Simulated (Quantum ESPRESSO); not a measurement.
# CrO2: valence-band photoemission, part 20 of 22

Aim: the valence spectrum of CrO2 from He I to hard X-rays, and which orbitals make each feature.

Quantum ESPRESSO 7.5; DFT, LDA, plane waves, ultrasoft GBRV pseudopotentials, scalar-relativistic (the session's first sound run).

So far. Step 13 (Antiparallel moments: bands): Of the bands kept, 4 cross the Fermi level on this path, both spins counted. Step 17 (Another Hubbard U: bands): Of the bands kept, 3 cross the Fermi level on this path, both spins counted.

### 21. Other settings: self-consistent run: K_POINTS = [8, 8, 11] and degauss = 0.01029

This step: DFT, LDA, plane waves, ultrasoft GBRV pseudopotentials, scalar-relativistic; changed: K_POINTS = [8, 8, 11], degauss = 0.01029 (Quantum ESPRESSO 7.5).

Some settings are changed to see whether the read-outs move.

Input file scf.in:

```
&control
  calculation = 'scf'
  prefix = 'pes'
  outdir = './tmp'
  pseudo_dir = './pp'
  tprnfor = .true.
  tstress = .true.
/
&system
  ibrav = 0
  nat = 6
  ntyp = 2
  ecutwfc = 40.0
  ecutrho = 200.0
  occupations = 'smearing'
  nbnd = 44
  smearing = 'fd'
  degauss = 0.01029
  nspin = 2
  starting_magnetization(1) = 0.214
/
&electrons
  conv_thr = 3.6e-08
  mixing_beta = 0.3
  electron_maxstep = 120
/
ATOMIC_SPECIES
Cr 51.9961 cr_lda_v1.5.uspp.F.UPF
O 15.9990 o_lda_v1.2.uspp.F.UPF
CELL_PARAMETERS angstrom
 4.421000000 0.000000000 0.000000000
 0.000000000 4.421000000 0.000000000
 0.000000000 0.000000000 2.917000000
ATOMIC_POSITIONS crystal
Cr 0.500000000 0.500000000 0.500000000
Cr 0.000000000 0.000000000 0.000000000
O 0.801000000 0.199000000 0.500000000
O 0.699000000 0.699000000 0.000000000
O 0.199000000 0.801000000 0.500000000
O 0.301000000 0.301000000 0.000000000
K_POINTS automatic
8 8 11 0 0 0
```

Run with:

```sh
$ OMP_NUM_THREADS=1 mpirun -n 4 pw.x -nk 4 -in scf.in > scf.out
```

Log:

```text
[banner, memory and clock lines left out]
Program PWSCF v.7.5 starts

          URL

     Message from routine setup:
     using ibrav=0 with symmetry is DISCOURAGED, use correct ibrav instead

     G-vector sticks info

     bravais-lattice index     =            0
     lattice parameter (alat)  =       8.3545  a.u.
     unit-cell volume          =     384.7460 (a.u.)^3
     number of atoms/cell      =            6
     number of atomic types    =            2
     number of electrons       =        52.00
     number of Kohn-Sham states=           44
     kinetic-energy cutoff     =      40.0000  Ry
     charge density cutoff     =     200.0000  Ry
     scf convergence threshold =      3.6E-08
     mixing beta               =       0.3000
     number of iterations used =            8  plain     mixing
     Exchange-correlation= SLA  PZ   NOGX NOGC
                           (   1   1   0   0   0   0   0)

     celldm(1)=   8.354479  celldm(2)=   0.000000  celldm(3)=   0.000000
     celldm(4)=   0.000000  celldm(5)=   0.000000  celldm(6)=   0.000000

     crystal axes: (cart. coord. in units of alat)
               a(1) = (   1.000000   0.000000   0.000000 )
               a(2) = (   0.000000   1.000000   0.000000 )
               a(3) = (   0.000000   0.000000   0.659805 )

     reciprocal axes: (cart. coord. in units 2 pi/alat)
               b(1) = (  1.000000  0.000000  0.000000 )
               b(2) = (  0.000000  1.000000  0.000000 )
               b(3) = (  0.000000  0.000000  1.515598 )

     PseudoPot. # 1 for Cr read from file:
     ./pp/cr_lda_v1.5.uspp.F.UPF
     Pseudo is Ultrasoft + core correction, Zval = 14.0
     Generated by new atomic code, or converted to UPF format
     Using radial grid of  857 points,  6 beta functions with:
                l(1) =   0
                l(2) =   0
                l(3) =   1
                l(4) =   1
                l(5) =   2
                l(6) =   2
     Q(r) pseudized with  8 coefficients,  rinner =    0.950   0.950   0.950
                                                       0.950   0.950

     PseudoPot. # 2 for O  read from file:
     ./pp/o_lda_v1.2.uspp.F.UPF
     Pseudo is Ultrasoft + core correction, Zval =  6.0
     Generated by new atomic code, or converted to UPF format
     Using radial grid of  737 points,  5 beta functions with:
                l(1) =   0
                l(2) =   0
                l(3) =   1
                l(4) =   1
                l(5) =   2
     Q(r) pseudized with  8 coefficients,  rinner =    0.900   0.900   0.900
                                                       0.900   0.900

     atomic species   valence    mass     pseudopotential
     Cr               14.00    51.99610     Cr( 1.00)
     O                 6.00    15.99900     O ( 1.00)

     Starting magnetic structure
     atomic species   magnetization
     Cr              0.214
     O               0.000

     16 Sym. Ops., with inversion, found ( 8 have fractional translation)

   Cartesian axes

     site n.     atom                  positions (alat units)
         1        Cr     tau(   1) = (   0.5000000   0.5000000   0.3299027  )
         2        Cr     tau(   2) = (   0.0000000   0.0000000   0.0000000  )
         3        O      tau(   3) = (   0.8010000   0.1990000   0.3299027  )
         4        O      tau(   4) = (   0.6990000   0.6990000   0.0000000  )
         5        O      tau(   5) = (   0.1990000   0.8010000   0.3299027  )
         6        O      tau(   6) = (   0.3010000   0.3010000   0.0000000  )

     number of k points=    90  Fermi-Dirac smearing, width (Ry)=  0.0103
                       cart. coord. in units 2pi/alat
        k(    1) = (   0.0000000   0.0000000   0.0000000), wk =   0.0014205
        k(    2) = (   0.0000000   0.0000000   0.1377817), wk =   0.0028409
        k(    3) = (   0.0000000   0.0000000   0.2755633), wk =   0.0028409
        k(    4) = (   0.0000000   0.0000000   0.4133450), wk =   0.0028409
        k(    5) = (   0.0000000   0.0000000   0.5511266), wk =   0.0028409
        k(    6) = (   0.0000000   0.0000000   0.6889083), wk =   0.0028409
        k(    7) = (   0.0000000   0.1250000   0.0000000), wk =   0.0056818
        k(    8) = (   0.0000000   0.1250000   0.1377817), wk =   0.0113636
        k(    9) = (   0.0000000   0.1250000   0.2755633), wk =   0.0113636
        k(   10) = (   0.0000000   0.1250000   0.4133450), wk =   0.0113636
        k(   11) = (   0.0000000   0.1250000   0.5511266), wk =   0.0113636
        k(   12) = (   0.0000000   0.1250000   0.6889083), wk =   0.0113636
        k(   13) = (   0.0000000   0.2500000   0.0000000), wk =   0.0056818
        k(   14) = (   0.0000000   0.2500000   0.1377817), wk =   0.0113636
        k(   15) = (   0.0000000   0.2500000   0.2755633), wk =   0.0113636
        k(   16) = (   0.0000000   0.2500000   0.4133450), wk =   0.0113636
[...]
k(   83) = (   0.3750000  -0.5000000   0.5511266), wk =   0.0113636
        k(   84) = (   0.3750000  -0.5000000   0.6889083), wk =   0.0113636
        k(   85) = (  -0.5000000  -0.5000000   0.0000000), wk =   0.0014205
        k(   86) = (  -0.5000000  -0.5000000   0.1377817), wk =   0.0028409
        k(   87) = (  -0.5000000  -0.5000000   0.2755633), wk =   0.0028409
        k(   88) = (  -0.5000000  -0.5000000   0.4133450), wk =   0.0028409
        k(   89) = (  -0.5000000  -0.5000000   0.5511266), wk =   0.0028409
        k(   90) = (  -0.5000000  -0.5000000   0.6889083), wk =   0.0028409

     Dense  grid:    18381 G-vectors     FFT dimensions: (  40,  40,  30)

     Smooth grid:    13155 G-vectors     FFT dimensions: (  36,  36,  24)

     Check: negative core charge=   -0.000010
     Generating pointlists ...
     new r_m :   0.1756 (alat units)  1.4670 (a.u.) for type    1
     new r_m :   0.1756 (alat units)  1.4670 (a.u.) for type    2

     Initial potential from superposition of free atoms

     starting charge      50.0000, renormalised to      52.0000

     negative rho (up, down):  2.348E-03 1.511E-03
     Starting wfcs are   36 randomized atomic wfcs +    8 random wfcs

     per-process dynamical memory:    75.4 Mb

     Self-consistent Calculation

     iteration #  1     ecut=    40.00 Ry     beta= 0.30
     Davidson diagonalization with overlap
     ethr =  1.00E-02,  avg # of iterations =  5.4

     negative rho (up, down):  2.033E-03 2.763E-03

     total energy              =    -479.58274853 Ry
     estimated scf accuracy    <       3.40796029 Ry

     total magnetization       =     4.00 Bohr mag/cell
     absolute magnetization    =     4.08 Bohr mag/cell

     iteration #  2     ecut=    40.00 Ry     beta= 0.30
     Davidson diagonalization with overlap
     ethr =  6.55E-03,  avg # of iterations =  1.6

     negative rho (up, down):  1.267E-03 2.938E-03

     total energy              =    -480.06000001 Ry
     estimated scf accuracy    <       1.72089821 Ry

     total magnetization       =     3.87 Bohr mag/cell
     absolute magnetization    =     4.48 Bohr mag/cell

     iteration #  3     ecut=    40.00 Ry     beta= 0.30
     Davidson diagonalization with overlap
     ethr =  3.31E-03,  avg # of iterations =  1.0

     negative rho (up, down):  0.000E+00 4.344E-03

     total energy              =    -480.30837819 Ry
     estimated scf accuracy    <       0.26489148 Ry

     total magnetization       =     4.00 Bohr mag/cell
     absolute magnetization    =     4.38 Bohr mag/cell

     iteration #  4     ecut=    40.00 Ry     beta= 0.30
     Davidson diagonalization with overlap
     ethr =  5.09E-04,  avg # of iterations =  2.0

     negative rho (up, down):  0.000E+00 4.376E-03

     total energy              =    -480.34205805 Ry
     estimated scf accuracy    <       0.38179577 Ry

     total magnetization       =     3.93 Bohr mag/cell
     absolute magnetization    =     4.52 Bohr mag/cell

     iteration #  5     ecut=    40.00 Ry     beta= 0.30
     Davidson diagonalization with overlap
     ethr =  5.09E-04,  avg # of iterations =  1.0

     negative rho (up, down):  0.000E+00 4.867E-03

     total energy              =    -480.39217182 Ry
     estimated scf accuracy    <       0.00592350 Ry

     total magnetization       =     3.98 Bohr mag/cell
     absolute magnetization    =     4.44 Bohr mag/cell

     iteration #  6     ecut=    40.00 Ry     beta= 0.30
     Davidson diagonalization with overlap
     ethr =  1.14E-05,  avg # of iterations =  3.7

     negative rho (up, down):  0.000E+00 4.882E-03

     total energy              =    -480.39313100 Ry
     estimated scf accuracy    <       0.00105251 Ry

     total magnetization       =     3.97 Bohr mag/cell
     absolute magnetization    =     4.42 Bohr mag/cell

     iteration #  7     ecut=    40.00 Ry     beta= 0.30
     Davidson diagonalization with overlap
     ethr =  2.02E-06,  avg # of iterations =  2.7

     negative rho (up, down):  0.000E+00 4.876E-03

     total energy              =    -480.39322742 Ry
     estimated scf accuracy    <       0.00004111 Ry

     total magnetization       =     3.97 Bohr mag/cell
     absolute magnetization    =     4.41 Bohr mag/cell

     iteration #  8     ecut=    40.00 Ry     beta= 0.30
     Davidson diagonalization with overlap
     ethr =  7.91E-08,  avg # of iterations =  2.0

     negative rho (up, down):  0.000E+00 4.865E-03

     total energy              =    -480.39322192 Ry
     estimated scf accuracy    <       0.00003746 Ry

     total magnetization       =     3.97 Bohr mag/cell
     absolute magnetization    =     4.40 Bohr mag/cell

     iteration #  9     ecut=    40.00 Ry     beta= 0.30
     Davidson diagonalization with overlap
     ethr =  7.20E-08,  avg # of iterations =  1.7

     negative rho (up, down):  0.000E+00 4.860E-03

     total energy              =    -480.39322822 Ry
     estimated scf accuracy    <       0.00000263 Ry

     total magnetization       =     3.97 Bohr mag/cell
     absolute magnetization    =     4.39 Bohr mag/cell

     iteration # 10     ecut=    40.00 Ry     beta= 0.30
     Davidson diagonalization with overlap
     ethr =  5.05E-09,  avg # of iterations =  2.0

     negative rho (up, down):  0.000E+00 4.858E-03

     total energy              =    -480.39322889 Ry
     estimated scf accuracy    <       0.00000033 Ry

     total magnetization       =     3.97 Bohr mag/cell
     absolute magnetization    =     4.39 Bohr mag/cell

     iteration # 11     ecut=    40.00 Ry     beta= 0.30
     Davidson diagonalization with overlap
     ethr =  6.31E-10,  avg # of iterations =  1.4

     negative rho (up, down):  0.000E+00 4.858E-03

     Magnetic moment per site  (integrated on atomic sphere of radius R)
     atom   1 (R=0.176)  charge= 10.5337  magn=  1.6777
     atom   2 (R=0.176)  charge= 10.5337  magn=  1.6777
     atom   3 (R=0.176)  charge=  5.1883  magn= -0.0436
     atom   4 (R=0.176)  charge=  5.1883  magn= -0.0436
     atom   5 (R=0.176)  charge=  5.1883  magn= -0.0436
     atom   6 (R=0.176)  charge=  5.1883  magn= -0.0436

     End of self-consistent calculation

     Number of k-points >= 100: set verbosity='high' to print the bands.

     the Fermi energy is    10.5501 ev

!    total energy              =    -480.39322899 Ry
     estimated scf accuracy    <       0.00000003 Ry
     smearing contrib. (-TS)   =      -0.01067636 Ry
     internal energy E=F+TS    =    -480.38255263 Ry

     The total energy is F=E-TS. E is the sum of the following terms:
     one-electron contribution =    -203.13116763 Ry
     hartree contribution      =     127.19397075 Ry
     xc contribution           =     -72.80900237 Ry
     ewald contribution        =    -331.63635338 Ry

     total magnetization       =     3.97 Bohr mag/cell
     absolute magnetization    =     4.39 Bohr mag/cell

     convergence has been achieved in  11 iterations

     negative rho (up, down):  0.000E+00 4.858E-03

     Forces acting on atoms (cartesian axes, Ry/au):

     atom    1 type  1   force =     0.00000000    0.00000000   -0.00000000
     atom    2 type  1   force =     0.00000000    0.00000000    0.00000000
     atom    3 type  2   force =     0.01031893   -0.01031893    0.00000000
     atom    4 type  2   force =    -0.01031893   -0.01031893    0.00000000
     atom    5 type  2   force =    -0.01031893    0.01031893   -0.00000000
     atom    6 type  2   force =     0.01031893    0.01031893    0.00000000

     Total force =     0.029186     Total SCF correction =     0.000126

     Computing stress (Cartesian axis) and pressure

     negative rho (up, down):  0.000E+00 4.858E-03
          total   stress  (Ry/bohr**3)                   (kbar)     P=     -128.76
  -0.00076447   0.00000000   0.00000000         -112.46        0.00        0.00
   0.00000000  -0.00076447   0.00000000            0.00     -112.46        0.00
   0.00000000   0.00000000  -0.00109691            0.00        0.00     -161.36

     XML data file, charge density, pseudopotentials, collected wavefunctions

                                        0.00s GPU  (    1776 calls)
```

It took 61 s on 4 MPI ranks of Arm Neoverse V1, shared host.

Numbers from this step:

| Quantity | Value |
| --- | --- |
| free energy | -6536.0829 eV |
| Fermi energy | 10.55 eV |
| pressure | -12.88 GPa |
| absolute magnetization | 4.39 μB |
| magnetization | 3.97 μB |
| site moments | 1.678, 1.678, -0.0436, -0.0436, -0.0436, -0.0436 μB |

Against step 2 (now LDA ultrasoft GBRV TS, k-mesh 8×8×11 and smearing width 0.14 eV), the free energy moves by -10.4 meV an atom, the absolute moment goes from 4.46 to 4.39 μB and the pressure goes from -12.82 to -12.88 GPa.

(Part 20 of 22 ends here.)

[Logs are printed without paths, hosts, clocks, repeated set-up lines and the standing remarks that a program may print on its own settings, such as how far it seeks lower states.]

[Hosts, paths, dates, database ids (printed as entryN), source tags and the programs' standing remarks are cut or masked in the printed files.]

[Maps of the electrostatic potential energy from the unnamed code leave out the sawtooth potential of an applied field or a dipole correction, so their vacuum need not be flat; work functions include it.]

[Peak lists hold at most the 14 tallest peaks of each spectrum; further lines can be left out.]
